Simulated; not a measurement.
# 1T-MgBr2/h-BN heterobilayer (122 atoms): geometry optimisation

Aim: bring 1T-MgBr2/h-BN heterobilayer (122 atoms) to a nearby minimum of the energy and see what moves.

Program: an electronic-structure code. Level of theory: Kohn-Sham DFT, LDA, PAW (set soft_2), plane waves. Results are calculated unless marked as measured.

### 1. The starting structure

The cell holds 122 atoms: 16 Mg, 32 Br, 37 B and 37 N. Its edges and angles: a = 15.256 Å, b = 15.256 Å, c = 20.370 Å, α = 90.0°, β = 90.0°, γ = 120.0°. It derives from MgBr2 and BN. 16 cells of 1T-MgBr2 (a = 3.82 Å, strained -0.16 %) and 37 cells of h-BN (a = 2.504 Å, +0.16 %) on one hexagonal cell, twist 25.28 deg; facing planes 3.37 Å apart; 14 Å of vacuum; displaced by a Gaussian of 0.01 Å. Regions: layer 1, 48 atoms (16 Mg and 32 Br); layer 2, 74 atoms (37 B and 37 N). Vacuum lies along c.

Before any run, some limits are plain. The functional has no dispersion term, which matters for the binding between molecules or layers, where LDA binds through overlap of densities alone. Sampling is at Γ alone, for a cell whose shortest periodic width is 13 Å.

### 2. Single point at the start

A single point comes first, to see the forces before anything moves.

Contents of input.yaml:

```yaml
crystal:
  lattice:
    - [15.2556, 0.0, 0.0]
    - [-7.6278, 13.21174, 0.0]
    - [0.0, 0.0, 20.37]
  atoms:
    - { symbol: Mg, position: [0.99895, 0.99885, 0.41726] }
    - { symbol: Br, position: [0.08271, 0.16718, 0.49048] }
    - { symbol: Br, position: [0.16718, 0.08355, 0.34349] }
    - { symbol: Mg, position: [0.00116, 0.2509, 0.41808] }
    - { symbol: Br, position: [0.08316, 0.41699, 0.49149] }
    - { symbol: Br, position: [0.16609, 0.33197, 0.34369] }
    - { symbol: Mg, position: [0.99968, 0.50025, 0.41753] }
    - { symbol: Br, position: [0.08477, 0.6682, 0.49106] }
    - { symbol: Br, position: [0.16798, 0.58385, 0.34293] }
    - { symbol: Mg, position: [9.0e-05, 0.75041, 0.41706] }
    - { symbol: Br, position: [0.08311, 0.91661, 0.49079] }
    - { symbol: Br, position: [0.1666, 0.83345, 0.34455] }
    - { symbol: Mg, position: [0.25038, 0.00085, 0.41708] }
    - { symbol: Br, position: [0.33319, 0.16719, 0.49042] }
    - { symbol: Br, position: [0.4164, 0.08394, 0.34336] }
    - { symbol: Mg, position: [0.25035, 0.25095, 0.41688] }
    - { symbol: Br, position: [0.33363, 0.41622, 0.49051] }
    - { symbol: Br, position: [0.41705, 0.3329, 0.3438] }
    - { symbol: Mg, position: [0.25055, 0.49938, 0.41684] }
    - { symbol: Br, position: [0.33392, 0.66628, 0.49081] }
    - { symbol: Br, position: [0.41692, 0.58316, 0.34368] }
    - { symbol: Mg, position: [0.25014, 0.7525, 0.41708] }
    - { symbol: Br, position: [0.33285, 0.91739, 0.4913] }
    - { symbol: Br, position: [0.41814, 0.83459, 0.34361] }
    - { symbol: Mg, position: [0.50008, 0.00061, 0.41706] }
    - { symbol: Br, position: [0.58232, 0.16691, 0.49062] }
    - { symbol: Br, position: [0.66647, 0.08306, 0.34357] }
    - { symbol: Mg, position: [0.50046, 0.25112, 0.41656] }
    - { symbol: Br, position: [0.58263, 0.41593, 0.49044] }
    - { symbol: Br, position: [0.66734, 0.33369, 0.3433] }
    - { symbol: Mg, position: [0.49926, 0.49934, 0.41707] }
    - { symbol: Br, position: [0.584, 0.66726, 0.49083] }
    [... 84 atom lines left out ...]
    - { symbol: B, position: [0.18177, 0.62862, 0.65608] }
    - { symbol: "N", position: [0.1744, 0.53059, 0.65629] }
    - { symbol: B, position: [0.29057, 0.81887, 0.65685] }
    - { symbol: "N", position: [0.28272, 0.72029, 0.65551] }
    - { symbol: B, position: [0.26288, 0.52067, 0.65666] }
    - { symbol: "N", position: [0.25436, 0.42152, 0.65547] }
kpoints:
  mp_grid: { grid: [1, 1, 1] }
hamiltonian:
  xc: lda
scf:
  occupations: { method: gaussian, width: 0.025 }
output:
  forces: true
  populations: true
  dos:
    method: { smearing: { sigma: 0.15 } }
    de: 0.1
    projected:
      site_lists:
        B: [B]
        Br: [Br]
        Mg: [Mg]
        "N": ["N"]
        layer_1: [0, 1, 2, 3, 4, 5, 6, 7, 8, 9, 10, 11, 12, 13, 14, 15, 16, 17, 18, 19, 20, 21, 22, 23, 24, 25, 26, 27, 28, 29, 30, 31, 32, 33, 34, 35, 36, 37, 38, 39, 40, 41, 42, 43, 44, 45, 46, 47]
        layer_2: [48, 49, 50, 51, 52, 53, 54, 55, 56, 57, 58, 59, 60, 61, 62, 63, 64, 65, 66, 67, 68, 69, 70, 71, 72, 73, 74, 75, 76, 77, 78, 79, 80, 81, 82, 83, 84, 85, 86, 87, 88, 89, 90, 91, 92, 93, 94, 95, 96, 97, 98, 99, 100, 101, 102, 103, 104, 105, 106, 107, 108, 109, 110, 111, 112, 113, 114, 115, 116, 117, 118, 119, 120, 121]
  eigenvalues: true
```

Started as:

```console
> dft run input.yaml --threads 8 --pin off --max-ram 15872MiB --backend cpu --events-out ev --progress --plain --runs-dir out
```

Numbers of over 12 decimals in the logs are rounded to 6 here.

The program printed:

```text
Engine: dft, aarch64-unknown-linux-gnu
Pseudopotentials: kind: paw
Pseudopotential: Mg, paw, valence charge 10, recommended cutoff 420 eV (normal), Mg.paw
Pseudopotential: Br, paw, valence charge 7, recommended cutoff 420 eV (normal), Br.paw
Pseudopotential: B, paw, valence charge 3, recommended cutoff 420 eV (normal), B.paw
Pseudopotential: N, paw, valence charge 5, recommended cutoff 420 eV (normal), N.paw
Functional definition: SPW92
  exchange = slater_x
  correlation = pw_c
Crystal: 122 atoms, lattice volume = 4105.635 Å³
Basis set: ecut = 420 eV, 80313 PW (Γ)
Bands: 462, of which v1, the nominal top of the filled ones, is band 340 counted from 1 (339 counted from 0)
Symmetry: 1 space group operations
Space group: P1 (ITA 1), of the structure as read, at distance tolerance 1.6e-4 Å
k-points: 1
Non-local potential: Mg, projectors of the file, l = 0: 3, l = 1: 2, l = 2: 1
Non-local potential: Br, projectors of the file, l = 0: 2, l = 1: 2, l = 2: 2
Non-local potential: B, projectors of the file, l = 0: 2, l = 1: 2, l = 2: 1
Non-local potential: N, projectors of the file, l = 0: 2, l = 1: 2, l = 2: 1
PAW form: soft (Blöchl's): semilocal exchange-correlation on the pseudo side does not see the compensation charge
PAW frozen core: Mg, regenerated for the run's functional, and the local potential with it (the file was generated under x = pbe(κ = 0.804, μ = 0.219515), c = pbe(β = 0.066725))
PAW frozen core: Br, regenerated for the run's functional, and the local potential with it (the file was generated under x = pbe(κ = 0.804, μ = 0.219515), c = pbe(β = 0.066725))
PAW frozen core: B, regenerated for the run's functional, and the local potential with it (the file was generated under x = pbe(κ = 0.804, μ = 0.219515), c = pbe(β = 0.066725))
PAW frozen core: N, regenerated for the run's functional, and the local potential with it (the file was generated under x = pbe(κ = 0.804, μ = 0.219515), c = pbe(β = 0.066725))
PAW one-centre angular grid: Mg, 110 points (default); XC on 64 Gauss nodes
PAW one-centre angular grid: Br, 110 points (default); XC on 64 Gauss nodes
PAW one-centre angular grid: B, 110 points (default); XC on 64 Gauss nodes
PAW one-centre angular grid: N, 110 points (default); XC on 64 Gauss nodes
Initial density: superposition of atomic densities (neutral atoms: chi_scale 0, normalization atom), corrected by the library's trained network
Initial wavefunctions: pseudopotential atomic-orbital guess
Functional: x = slater, c = lda
SCF iter   1: F=—  HF=-136173.521744 eV  |F-HF|=—  |Δ(HF+E_count)|=         —  Δρ=5.21e-3  dr2=8.76e-1  ethr=1.77e-3  ⟨swp⟩=9.0  Hψ=2420  notcnv=0  defer=76
preconditioner: auto → Resta (q_TF=auto, 2.022 Å⁻¹)  ε∞=2.2  [insulator: Δε(μ)=3.486 eV  Ē_g=12.650 eV  σ=0.025 eV  W_gap=1.00  n_scr=564 (ndim 8)  ℏωp=13.6 eV  f_vac=0.518  D(μ)=0.00/eV (n_scr^D=0)  ε∞_Penn≈2.2  vacuum switching on, ρ_ref=1.2e-2 e/Å³]
SCF iter   2: F=—  HF=-136173.328765 eV  |F-HF|=—  |Δ(HF+E_count)|=   1.93e-1  Δρ=2.04e-3  dr2=8.17e-2  ethr=1.29e-4  ⟨swp⟩=2.0  Hψ=812  notcnv=0  defer=118
SCF iter   3: F=—  HF=-136173.314861 eV  |F-HF|=—  |Δ(HF+E_count)|=   1.39e-2  Δρ=8.79e-4  dr2=1.78e-2  ethr=1.20e-5  ⟨swp⟩=2.0  Hψ=551  notcnv=0  defer=118
SCF iter   4: F=—  HF=-136173.313691 eV  |F-HF|=—  |Δ(HF+E_count)|=   1.17e-3  Δρ=1.38e-4  dr2=6.41e-4  ethr=2.62e-6  ⟨swp⟩=2.0  Hψ=591  notcnv=0  defer=118
SCF iter   5: F=—  HF=-136173.313697 eV  |F-HF|=—  |Δ(HF+E_count)|=   5.50e-6  Δρ=4.12e-5  dr2=8.75e-5  ethr=9.43e-8  ⟨swp⟩=2.0  Hψ=620  notcnv=0  defer=118
SCF iter   6: F=—  HF=-136173.314687 eV  |F-HF|=—  |Δ(HF+E_count)|=   9.90e-4  Δρ=1.47e-5  dr2=7.53e-6  ethr=1.29e-8  ⟨swp⟩=2.0  Hψ=620  notcnv=0  defer=118
SCF iter   7: F=—  HF=-136173.314689 eV  |F-HF|=—  |Δ(HF+E_count)|=   2.40e-6  Δρ=4.83e-6  dr2=8.66e-7  ethr=1.11e-9  ⟨swp⟩=2.0  Hψ=620  notcnv=0  defer=118
SCF iter   8: F=-136173.314689 eV  HF=-136173.314689 eV  |F-HF|=9.60e-9  |Δ(HF+E_count)|=   1.41e-7  Δρ=1.18e-6  dr2=5.70e-8  ethr=1.47e-11  ⟨swp⟩=25.0  Hψ=3857  notcnv=0
SCF 1 converged in 8 iterations: F = -136173.314689 eV  dr2 = 5.70e-8
  greatest PAW one-centre occupation: 1.000 electrons in one spin orbital (limit 2), on the Mg atom at site 27 (counted from 0), in its partial waves of l = 0
SCF converged after 8 iterations
Free energy (F): -136173.314689 eV
Harris-Foulkes:  -136173.314689 eV  (|F-HF|=9.60e-9)
Internal energy: -136173.314689 eV  (E = F + TS)
E sigma→0 (E₀):  -136173.314689 eV
Fermi energy:    0.106068 eV
--- Per-component energies (eV) ---
  E_band       = -10937.016397
  E_kinetic    = 12281.681061
  E_local      = -270218.837331  (includes V_loc(G=0)·N_el)
  E_nonlocal   = 6051.041570
  E_hartree    = 125438.631231
  E_xc         = -12198.421948
  E_vxc        = -8166.974418  (∫ρ·V_xc dr)
  E_paw        = -80582.526965  (= ΣΔE_a)
  E_vpaw       = -1761.173891  (= ΣTr[D̂ρ^β])
  E_aug_tail   = 0.003436  (compensation charges beyond the density's cutoff)
  E_ewald      = 83041.440728
  E_core_change = 13.673529  (= ΣΔE_core)
  E_smearing   = -0.000000  (= −TS)
  E_closure    = -0.000000  (closes the sum)
  Σ components = -136173.314689   (vs F -136173.314689, Δ=0.00e0)
--- Forces (eV/Å), atoms counted from 1 ---
  atom   1  Mg    -0.00474169     0.04917542    -0.02863053
  atom   2  Br     0.05576342    -0.04584719    -0.13420328
  atom   3  Br    -0.04396824    -0.01110264     0.18769619
  atom   4  Mg    -0.08300962    -0.03750398    -0.07692361
  atom   5  Br     0.02307069     0.02869359    -0.22015013
  atom   6  Br    -0.00398835     0.06853156     0.13701645
  atom   7  Mg     0.06044964     0.03601079    -0.04731720
  atom   8  Br    -0.05229967    -0.04444255    -0.19643948
  atom   9  Br    -0.03867975    -0.00291547     0.27377164
  atom  10  Mg    -0.02620303    -0.04443344     0.02958426
  atom  11  Br    -0.02384862     0.00399120    -0.16872477
  atom  12  Br    -0.01178075     0.03563129     0.04831629
  atom  13  Mg    -0.00251061     0.00848847     0.01976342
  atom  14  Br    -0.00763200     0.00475775    -0.14241295
[...]
atom 121  B      0.72476833     0.35500583    -0.03404925
  atom 122  N      0.34760805     0.10442127     0.26717116
  max |Σ_I F_I| component: 1.35e-3 eV/Å
--- Band table (eV) ---
  k-point 0: bands = ["-76.1679", "-76.1539", "-76.1536", "-76.1489", [... 446 levels ...], "6.4180", "6.4289", "6.4382", "6.4552", "6.4634", "6.4694", "6.4833", "6.4913", "6.4972", "6.4994", "6.5075", "6.5145"]
--- Löwdin populations: 122 sites ---
  site symbol       q [e]
     0     Mg      8.6033
     1     Br      7.5850
     2     Br      7.6037
[...]
121      N      5.3240
  spilling = 0.008167 (of n_electrons = 680.000000)
```

It took 43 s on 8 threads of Arm Neoverse V2, shared host; peak memory 4.8 GiB; 5.4 min of CPU time.

Reading the cycles: dr2 is the Hartree energy of the density residual (eV), the measure of convergence; HF is the Harris–Foulkes estimate of the energy, which meets the free energy F at convergence.

Read from the output:

| Property | Result |
| --- | --- |
| free energy | -136173.3147 eV |
| free energy per atom | -1116.1747 eV/atom |
| SCF cycles | 8 |
| r.m.s. force component | 0.3814 eV/Å |
| longest force | 1.694 eV/Å |
| Fermi energy | 0.1061 eV |
| gap (highest filled to lowest empty level) | 3.696 eV |
| spilling of the projection | 0.008167 |

The r.m.s. force component of 0.38 eV/Å sets the starting point.

Length of the force by element:

| element | coordination | atoms | mean length of the force (eV/Å) | spread | least | most |
| --- | --- | --- | --- | --- | --- | --- |
| B | all | 37 | 0.793 | 0.354 | 0.179 | 1.69 |
| Br | all | 32 | 0.183 | 0.0465 | 0.0612 | 0.277 |
| Mg | all | 16 | 0.078 | 0.0459 | 0.0101 | 0.196 |
| N | all | 37 | 0.728 | 0.348 | 0.150 | 1.6 |

### 3. Relaxation

The atoms are relaxed in the fixed cell, aiming at the force tolerance of the input.

input.yaml, the sections that differ from step 2:

```yaml
output:
  forces: true
relax:
  f_tol: 0.05
  max_steps: 114
# crystal, kpoints, hamiltonian, scf: as in step 2
```

The program printed:

```text
[...]
Crystal: 122 atoms, lattice volume = 4105.635 Å³
Basis set: ecut = 420 eV, 80313 PW (Γ)
Bands: 462, of which v1, the nominal top of the filled ones, is band 340 counted from 1 (339 counted from 0)
Symmetry: 1 space group operations
[...]
k-points: 1
[...]
SCF iter   1: F=—  HF=-136173.521742 eV  |F-HF|=—  |Δ(HF+E_count)|=         —  Δρ=5.21e-3  dr2=8.76e-1  ethr=1.77e-3  ⟨swp⟩=9.0  Hψ=2420  notcnv=0  defer=76
[...]
SCF iter   6: F=-136173.314687 eV  HF=-136173.314686 eV  |F-HF|=2.87e-8  |Δ(HF+E_count)|=   9.25e-6  Δρ=1.46e-5  dr2=7.29e-6  ethr=9.19e-9  ⟨swp⟩=4.0  Hψ=1378  notcnv=0
SCF 1 converged in 6 iterations: F = -136173.314687 eV  dr2 = 7.29e-6
[...]
relax step   1: F+E_penalty+E_count = -136173.31468653 eV  Δ(F+E_penalty+E_count) = +0.000e0 eV  max|allowed force component| = 1.429e0 eV/Å  Δτ_max = 0.0000 Å  (6 SCF iters, dr2 threshold 6.25e-5 eV, accepted)
[...]
relax step   2: F+E_penalty+E_count = -136173.61403301 eV  Δ(F+E_penalty+E_count) = -2.993e-1 eV  max|allowed force component| = 7.295e-1 eV/Å  Δτ_max = 0.1317 Å  (6 SCF iters, dr2 threshold 1.00e-4 eV, accepted)
[...]
relax step   3: F+E_penalty+E_count = -136173.82819656 eV  Δ(F+E_penalty+E_count) = -2.142e-1 eV  max|allowed force component| = 2.497e-2 eV/Å  Δτ_max = 0.0702 Å  (6 SCF iters, dr2 threshold 3.33e-5 eV, accepted)
[...]
relax step   4: F+E_penalty+E_count = -136173.82819749 eV  Δ(F+E_penalty+E_count) = -9.335e-7 eV  max|allowed force component| = 2.488e-2 eV/Å  Δτ_max = 0.0000 Å  (4 SCF iters, accepted)
SCF converged after 4 iterations
Free energy (F): -136173.828197 eV
[...]
Internal energy: -136173.828197 eV  (E = F + TS)
E sigma→0 (E₀):  -136173.828197 eV
Fermi energy:    0.095155 eV
[...]
--- Forces (eV/Å), atoms counted from 1 ---
  atom   1  Mg     0.00813027     0.00830204     0.00717828
  atom   2  Br    -0.00039209    -0.00206136     0.00009160
  atom   3  Br     0.00035643    -0.00029910    -0.00538852
  atom   4  Mg     0.00113722     0.00040144     0.00339211
  atom   5  Br    -0.00115146     0.00355002     0.00102773
  atom   6  Br    -0.00218065     0.00070813    -0.00620085
  atom   7  Mg     0.00663134     0.00095792     0.00801533
  atom   8  Br     0.00218752     0.00234878    -0.00010270
  atom   9  Br    -0.00264424     0.00398148    -0.00763212
  atom  10  Mg    -0.00322751    -0.00035865     0.01042891
  atom  11  Br     0.00172305     0.00007919    -0.00007036
  atom  12  Br    -0.00212367     0.00156108    -0.00182628
  atom  13  Mg    -0.00839286    -0.00276028     0.00650948
  atom  14  Br     0.00533511    -0.00111147    -0.00350200
[...]
atom 121  B      0.00153208    -0.01122905    -0.00503342
  atom 122  N     -0.00024335     0.00842666     0.00458778
  max |Σ_I F_I| component: 7.10e-3 eV/Å
--- Relaxed structure (4 steps of the walk, 4 accepted, 0 SCFs on fresh bases) ---
  F+E_penalty+E_count = -136173.82819749 eV   max|allowed force component| = 2.488e-2 eV/Å
  atoms:
    - { symbol: Mg, position: [0.999523, 0.999654, 0.416784] }
    - { symbol: Br, position: [0.083033, 0.166098, 0.489600] }
    - { symbol: Br, position: [0.166748, 0.083577, 0.345022] }
    - { symbol: Mg, position: [3.9630572835014366e-5, 0.249958, 0.417715] }
[...]
- { symbol: N, position: [0.254845, 0.422016, 0.656293] }
```

Run time: 66 s. Hardware: 8 threads; peak memory 4.7 GiB; 8.4 min of CPU time.

The steps of the relaxation:

| step | energy less that of the first step (eV) | largest force component (eV/Å) |
| --- | --- | --- |
| 1 | 0.0000 | 1.4286 |
| 2 | -0.2993 | 0.7295 |
| 3 | -0.5135 | 0.0250 |
| 4 | -0.5135 | 0.0249 |

The atoms that moved most (Å):

| atom | dx | dy | dz | length |
| --- | --- | --- | --- | --- |
| Br44 | 0.018 | 0.015 | -0.059 | 0.064 |
| Br47 | -0.003 | -0.003 | -0.050 | 0.050 |
| Br36 | -0.016 | 0.009 | 0.045 | 0.049 |
| Br8 | -0.019 | -0.014 | -0.041 | 0.048 |
| Br15 | 0.013 | -0.006 | 0.045 | 0.047 |
| Br9 | -0.012 | -0.003 | 0.044 | 0.046 |
| Br42 | -0.001 | -0.016 | 0.041 | 0.044 |
| Br24 | -0.012 | -0.013 | 0.041 | 0.044 |

The relaxation changed the energy by -4.21 meV/atom, and atoms moved by 0.024 Å r.m.s., 0.064 Å at most.

### 4. Structure statistics after relaxation

Bonds before and after, by the cutoffs listed below:

| pair | bonds before | bonds after | mean before (Å) | mean after (Å) | spread before (Å) | spread after (Å) |
| --- | --- | --- | --- | --- | --- | --- |
| B-N | 111 | 111 | 1.448 | 1.448 | 0.013 | 0.000 |
| Br-Mg | 96 | 96 | 2.665 | 2.648 | 0.013 | 0.002 |

Normalised to the volume that the atoms fill. g(r), total and by pair (bins of 0.2 Å):

| r (Å) | total | B-B | B-N | B-Br | B-Mg | N-N | N-Br |
| --- | --- | --- | --- | --- | --- | --- | --- |
| 1.40 | 4.93 | 0.00 | 26.80 | 0.00 | 0.00 | 0.00 | 0.00 |
| 1.60 | 0.00 | 0.00 | 0.00 | 0.00 | 0.00 | 0.00 | 0.00 |
| 1.80 | 0.00 | 0.00 | 0.00 | 0.00 | 0.00 | 0.00 | 0.00 |
| 2.00 | 0.00 | 0.00 | 0.00 | 0.00 | 0.00 | 0.00 | 0.00 |
| 2.20 | 0.00 | 0.00 | 0.00 | 0.00 | 0.00 | 0.00 | 0.00 |
| 2.40 | 0.00 | 0.00 | 0.00 | 0.00 | 0.00 | 0.00 | 0.00 |
| 2.60 | 4.38 | 17.10 | 0.00 | 0.00 | 0.00 | 17.10 | 0.00 |
| 2.80 | 1.21 | 0.00 | 6.60 | 0.00 | 0.00 | 0.00 | 0.00 |
| 3.00 | 0.00 | 0.00 | 0.00 | 0.00 | 0.00 | 0.00 | 0.00 |
| 3.20 | 0.00 | 0.00 | 0.00 | 0.00 | 0.00 | 0.00 | 0.00 |
| 3.40 | 0.11 | 0.00 | 0.00 | 0.38 | 0.00 | 0.00 | 0.33 |
| 3.60 | 0.49 | 0.00 | 0.00 | 0.52 | 0.00 | 0.00 | 0.57 |
| 3.80 | 2.44 | 0.00 | 7.45 | 0.59 | 0.00 | 0.00 | 0.59 |
| 4.00 | 0.15 | 0.00 | 0.00 | 0.46 | 0.00 | 0.00 | 0.49 |
| 4.20 | 0.15 | 0.00 | 0.00 | 0.52 | 0.00 | 0.00 | 0.42 |
| 4.40 | 1.23 | 5.80 | 0.00 | 0.50 | 0.00 | 5.80 | 0.53 |
| 4.60 | 0.54 | 0.00 | 0.00 | 0.43 | 0.00 | 0.00 | 0.46 |
| 4.80 | 0.16 | 0.00 | 0.00 | 0.47 | 0.14 | 0.00 | 0.47 |
| 5.00 | 1.07 | 4.32 | 0.00 | 0.43 | 0.86 | 4.32 | 0.41 |
| 5.20 | 1.13 | 0.00 | 3.99 | 0.38 | 0.84 | 0.00 | 0.44 |
| 5.40 | 0.26 | 0.00 | 0.00 | 0.41 | 0.77 | 0.00 | 0.33 |
| 5.60 | 0.24 | 0.00 | 0.00 | 0.36 | 0.61 | 0.00 | 0.42 |
| 5.80 | 0.53 | 0.00 | 1.64 | 0.37 | 0.84 | 0.00 | 0.29 |
| 6.00 | 0.71 | 0.00 | 0.00 | 0.33 | 0.72 | 0.00 | 0.46 |
| 6.20 | 0.19 | 0.00 | 0.00 | 0.33 | 0.56 | 0.00 | 0.25 |
| 6.40 | 0.81 | 0.00 | 2.72 | 0.58 | 0.72 | 0.00 | 0.64 |
| 6.60 | 1.71 | 4.96 | 0.00 | 0.66 | 0.57 | 4.96 | 0.59 |
| 6.80 | 0.29 | 0.00 | 0.00 | 0.63 | 0.66 | 0.00 | 0.60 |

Bonds by pair of elements; cutoffs follow the first minimum of g(r), held within bounds set by covalent radii, and pairs that aren't listed don't count as bonded:

| pair A-B | cutoff (Å) | bonds | mean length (Å) | spread (Å) | shortest (Å) | B about A | A about B |
| --- | --- | --- | --- | --- | --- | --- | --- |
| B-N | 1.82 | 111 | 1.45 | 0 | 1.45 | 3 | 3 |
| Br-Mg | 3.08 | 96 | 2.65 | 0.002 | 2.64 | 3 | 6 |

How many atoms have how many bonded neighbours:

| element | mean | 3 | 6 |
| --- | --- | --- | --- |
| B | 3 | 37 | 0 |
| Br | 3 | 32 | 0 |
| Mg | 6 | 0 | 16 |
| N | 3 | 37 | 0 |

Bond angles (no mean is given where the spread exceeds 20°):

| angle | count | mean (°) | spread (°) |
| --- | --- | --- | --- |
| Br-Mg-Br | 240 | - | - |
| N-B-N | 111 | 120 | 0 |
| B-N-B | 111 | 120 | 0 |
| Mg-Br-Mg | 96 | 92.1 | 0.1 |

With the cutoffs above, all B atoms have 3, all Br atoms have 3, all Mg atoms have 6 and all N atoms have 3 bonded neighbours.

(Continued in part 2 of 2.)

[Logs are printed without paths, hosts, clocks, repeated set-up lines and the standing remarks that a program may print on its own settings, such as how far it seeks lower states.]

[Hosts, paths, dates, database ids (printed as entryN), source tags and the programs' standing remarks are cut or masked in the printed files.]
